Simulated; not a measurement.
# Stark shift of the band gap in hypothetical 1T-SnS₂ under Al₂SSe, AA stacking

## What is wanted

A gate field can tune the gap of a polar stack, and a device group needs the rate and the range over which it holds. Here the gap of a hypothetical stack, 1T-SnS₂ beneath Al₂SSe, is fitted at four fields along the normal and then predicted for a fifth, 0.35 V/Å, that was kept out of the fit.

F is the field in the vacuum outside, that is, the displacement field over ε₀. The atoms stay at their zero-field places, so the response is purely electronic.

| quantity | symbol | value | unit | origin |
| --- | --- | --- | --- | --- |
| gap without field | E_0 | 0.7882 | eV | computed [1] |
| withheld field, as in the vacuum outside | F^* | 0.35 | V/Å | setting of the series |
| distance between the outermost atomic planes | t | 11.48 | Å | computed [1] |

[1] Computed: unnamed code, plane-wave DFT, PBE-D3(BJ), built-in PAW.

## The model

A field F along z adds eFz to an electron's energy. The induced charge lessens this inside the stack, which is described by one constant factor ε_eff. To first order in F, the gap moves by the difference of the two edge shifts:

ΔE_g = eF (z_c − z_v)/ε_eff

Here z_c and z_v are the mean heights of the conduction and valence edge states. A mirror plane parallel to the layers, or an inversion centre, would forbid this term.

To second order, the field mixes each edge with other states, which repel it. States of the same band narrow the gap, while states across the gap widen it. Stopping at this order gives

E_g = E₀ + aF + bF²

Dividing the shift by F makes the law a straight line:

Y = (E_g − E₀)/F = a + bF

The magnitude of a, in eV per V/Å, is a length in Å: the screened separation of electron and hole.

## The fit

For the first row, Y = (1.1138 − 0.7882) eV / (−0.20 V/Å) = −1.628 e Å. The other rows follow in the same way.

Fitted rows; u = F less its mean, w = Y less its mean; the sums of the last two columns are S_xx and S_xy (computed: unnamed code, plane-wave DFT, PBE-D3(BJ), built-in PAW):

| E_g (eV) | F (V/Å) | Y (e Å) | u | w | u² | u·w |
| --- | --- | --- | --- | --- | --- | --- |
| 1.1138 | −0.20 | −1.628 | −0.200 | −0.0375 | 0.04000 | 0.007500 |
| 0.9508 | −0.10 | −1.626 | −0.100 | −0.0355 | 0.01000 | 0.003550 |
| 0.6295 | 0.10 | −1.587 | 0.100 | 0.0035 | 0.01000 | 0.000350 |
| 0.4841 | 0.20 | −1.521 | 0.200 | 0.0695 | 0.04000 | 0.013900 |
| sum | 0.00 | −6.362 |  |  | 0.10000 | 0.025300 |
| mean | 0.000 | −1.5905 |  |  |  |  |

The slope is

b = S_xy/S_xx = 0.025300/0.10000 = 0.253 e Å²/V

The mean field is zero, so the intercept is the mean of Y:

a = −1.5905 − 0.253 × 0 = −1.5905 e Å

At small field the gap therefore changes by −1.5905 × 0.1 × 10³ = −159 meV per V/nm.

Residuals of the line, Y less (intercept + slope × F) (arithmetic):

| F | Y | line | residual |
| --- | --- | --- | --- |
| −0.20 | −1.628 | −1.6411 | 0.0131 |
| −0.10 | −1.626 | −1.6158 | −0.0102 |
| 0.10 | −1.587 | −1.5652 | −0.0218 |
| 0.20 | −1.521 | −1.5399 | 0.0189 |

Squaring the four residuals, adding them, dividing by n − 2 = 2 and taking the root gives a scatter s = 0.024 e Å. The residuals are positive at both ends and negative between, so the scatter is mostly misfit, not chance.

## What the linear term says of the edge states

The negative sign of a puts the conduction edge state below the valence edge state. With z pointing from SnS₂ to Al₂SSe, the electron belongs on the SnS₂ side and the hole on the Al₂SSe side. This agrees with the low-lying conduction band for which SnS₂ is known.

The screened separation is a modest part of the thickness:

|a|/t = 1.5905/11.48 = 0.14

By itself this doesn't prove that the states sit in different layers. With a screening factor of roughly 4 to 5, however, the true separation would be about 6 to 8 Å, more than half the thickness and comparable to the spacing of the layer centres. The assignment is thus argued here from the sign and size of a.

## The withheld field

With both terms,

E∗ = 0.7882 + 0.35 × (−1.5905 + 0.253 × 0.35) = 0.263 eV

With the linear term alone,

E∗_lin = 0.7882 − 1.5905 × 0.35 = 0.232 eV

The point lies outside the fitted range, which enlarges the standard error of Y:

σ_pred = s √(1 + 1/n + (F∗ − F̄)²/S_xx) = 0.024 × √(1 + 1/4 + 0.1225/0.10000) = 0.038 e Å

Multiplied by the field, this is about 0.013 eV in the gap. Because s is misfit, it is a guide without a confidence level.

| step | symbol | value | unit |
| --- | --- | --- | --- |
| slope, the quadratic coefficient | b | 0.253 | e Å²/V |
| intercept, the linear coefficient | a | −1.5905 | e Å |
| scatter about the line | s | 0.024 | e Å |
| predicted gap, linear and quadratic terms | E^* | 0.263 | eV |
| predicted gap, linear term alone | E^*_lin | 0.232 | eV |
| standard error of Y at the withheld field | σ_pred | 0.038 | e Å |
| effective separation as a share of the thickness | ∣a∣/t | 0.14 | – |
| tuning of the gap per V/nm at small field | dE_g/dF | −159 | meV per V/nm |

| quantity | model | reference value | unit | model less reference |
| --- | --- | --- | --- | --- |
| gap at 0.35 V/Å, two terms | 0.263 | 0.321 (a) | eV | −0.0580 |
| the same, linear term alone | 0.232 | 0.321 (a) | eV | −0.0890 |

(a) Full calculation of the withheld field, by the program, plane-wave DFT, PBE-D3(BJ), built-in PAW.

## Why the prediction falls short

The reference is a full calculation at the same level as the fitted rows. The two-term estimate is 0.058 eV too low, about four times the guide error.

The fitted rows already show that b is not a constant of this stack. A true F² term would change Y by 0.0253 e Å for each 0.10 V/Å. Between −0.20 and −0.10 V/Å, Y changes by only 0.002, which is within rounding; between 0.10 and 0.20 V/Å it climbs from −1.587 to −1.521. The bend appears only where the gap is small.

Another valley taking over an edge cannot be the cause, since it could only make the gap fall faster. Mixing within one band also has the wrong sign. Repulsion across the gap has the right sign, but should leave some curvature at negative fields too.

The cause is the electronic smearing of the runs, which has the Fermi–Dirac form with a width τ = 0.05 eV. Some electrons pass from the valence edge to the conduction edge. Equal numbers of electrons and holes then require

n ∝ exp(−E_g/2τ)

With the edges on opposite sides, this charge opposes the field and holds the gap open. From 0.10 to 0.20 V/Å the exponential grows about fourfold, and from there to 0.35 V/Å about fivefold. Measured from a straight line of slope −1.63 e Å, as found at negative fields, the computed gaps lie high by about 0.004, 0.02 and 0.1 eV: a factor of five at each step.

The charge needed is small. A transferred density n changes the gap by about e²n|a|/ε₀, so 0.1 eV takes roughly 3.5×10¹² cm⁻². The full calculation bears this out: its occupation entropy at 0.35 V/Å corresponds to a few 10¹² carriers per cm², and the dipole of the stack grows faster than linearly at positive fields.

The reference itself is therefore too high for cold electrons, whose gap at 0.35 V/Å would be near 0.22 eV if the straight line holds that far. For them the linear estimate would be the better one, although it misses the reference by more.

## The number to use, and how to improve it

For small fields, −159 meV per V/nm is sound within this level of theory; the negative fields alone give a rate only a few per cent larger. From −0.20 to 0.20 V/Å the linear term reproduces the computed gaps to within about 0.015 eV. The coefficient b should not be used as a material constant. At 0.35 V/Å the two-term model predicts 0.263 eV and the full calculation gives 0.321 eV with its smeared electrons; for cold electrons a gap near 0.22 eV is to be expected.

The absolute gap is less certain than its shift. A semilocal functional makes gaps too small, often by several tenths of an eV or more, and spin–orbit coupling is left out.

The first thing to compute is the gap at 0.20 and 0.35 V/Å with a smearing width near 0.01 eV. This would replace the extrapolated 0.22 eV by a computed gap for nearly cold electrons. A hybrid-functional or quasiparticle calculation would then improve the zero-field gap, and relaxing the atoms in the field would add the lattice response.

## Where the formula holds

The linear law holds for an undoped stack whose gap is many times the thermal energy, while the same two states remain the band edges. Doping adds mobile charge that screens the field. Heating, or a field that nearly closes the gap, moves carriers between the layers; the gap then levels off and must be found self-consistently with the transferred charge. Strong coupling between the layers replaces a crossing of the edges by an avoided one where they meet at the same wave vector. Optical absorption also needs the binding of electron and hole, which this gap omits.

Wall times in the study that this comes from, which may hold more runs than are used here (PBE-D3(BJ), Al2SnSeS3, 7 atoms, k-mesh 18×18×1, cutoff 420 eV), all on 4 threads of Arm Neoverse V1, shared host:

| run | runs | wall time |
| --- | --- | --- |
| SCF, bands and DOS | 2 | 44 to 45 s each |
| SCF and bands | 4 | 24 to 25 s each |
